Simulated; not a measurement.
# Hg2C (model cell, started as antifluorite), mode at Γ of 245.9i cm⁻¹, pattern of space group no. 160: energy from the parent against largest atomic shift, fitted and tested on a withheld row

System: Hg2C (model cell, started as antifluorite), mode at Γ of 245.9i cm⁻¹, pattern of space group no. 160, 1 C and 2 Hg in the cell. Cell as run: a = 4.288, b = 4.288, c = 4.288 Å, angles 60.0, 60.0, 60.0°, 3 atoms. From the study “Hg2C (model cell, started as antifluorite): following an unstable mode”.

Method: DFT PBE, scalar-relativistic, plane waves, PAW. Settings shared by all rows: cutoff 420 eV, Methfessel-Paxton occupations, smearing width 0.2 eV. Each path keeps the symmetry of its pattern, so a lower phase may lie along a pattern not tried. Spin-orbit coupling is left out, which can matter for the heavy elements here. The starting cell was built on a prototype and not taken from a measurement, so the phase need not exist.

Computed values, one withheld:

```
largest atomic shift (Å)  energy from the parent (meV/atom)
                       0                               0.00
                    0.04                              -0.72
                    0.08                                  ?
                    0.14                              -8.22
                    0.22                             -18.12
                    0.32                             -30.30
                    0.45                             -31.71
                     0.6                              19.53
```

What energy from the parent should the row at largest atomic shift = 0.08 Å hold? Fit a suitable law to the other rows.

**Law.** Measured from the parent, where it is zero, the energy is expanded in even powers of the amplitude, as for a mode whose two signs are alike. In symbols, E = c2 u² + c4 u⁴ + c6 u⁶, with energy from the parent in meV/atom.

**Fit.** Least squares on 6 rows gives c2 = -444.424, c4 = 1468.99 and c6 = -232.784.

```
largest atomic shift (Å)  computed      fit  computed − fit
                    0.04     -0.72   -0.707          -0.013
                    0.14     -8.22   -8.148          -0.072
                    0.22    -18.12  -18.095          -0.025
                    0.32    -30.30  -30.355           0.055
                    0.45    -31.71  -31.691          -0.019
                     0.6     19.53   19.528           0.002
```

The quadratic term is negative, so the parent is unstable along this mode; the fit's minimum lies at u = 0.396 Å, 34.5 meV/atom down.

**Prediction.** At largest atomic shift = 0.08 Å the law predicts -2.784 meV/atom. The computed value is -2.83 meV/atom, 0.046 below the prediction. The row lies between fitted rows, so this is an interpolation. The miss is about equal to the rms residual of the fit, 0.040.

Wall times in the study that this comes from, which may hold more runs than are used here (Hg2C, 3 atoms, cutoff 420 eV), all on 4 threads of Arm Neoverse V2, shared host:

| run | level | k-mesh | q-mesh | runs | wall time |
| --- | --- | --- | --- | --- | --- |
| SCF | PBE | 6×6×6 | – | 1 | 0.35 s |
| cell relaxation | PBE | 6×6×6 | – | 1 | 2.6 s |
| cell relaxation | PBE | 12×12×12 | – | 3 | 2.2 to 76 s each |
| DFPT phonons | PBE | 12×12×12 | – | 1 | 14 s |
| DFPT phonons | PBE | 12×12×12 | 4×4×4 | 1 | 8.2 min |
| SCF | PBE | 12×12×12 | – | 15 | 1 to 6.2 s each |
| cell relaxation | PBE | 10×10×10 | – | 1 | 22 s |
| DFPT phonons | PBE | 10×10×10 | – | 1 | 4.6 min |
| SCF | PBE, spin-orbit | 12×12×12 | – | 1 | 26 s |

[Logs are printed without paths, hosts, clocks, repeated set-up lines and the standing remarks that a program may print on its own settings, such as how far it seeks lower states.]

[Hosts, paths, dates, database ids (printed as entryN), source tags and the programs' standing remarks are cut or masked in the printed files.]
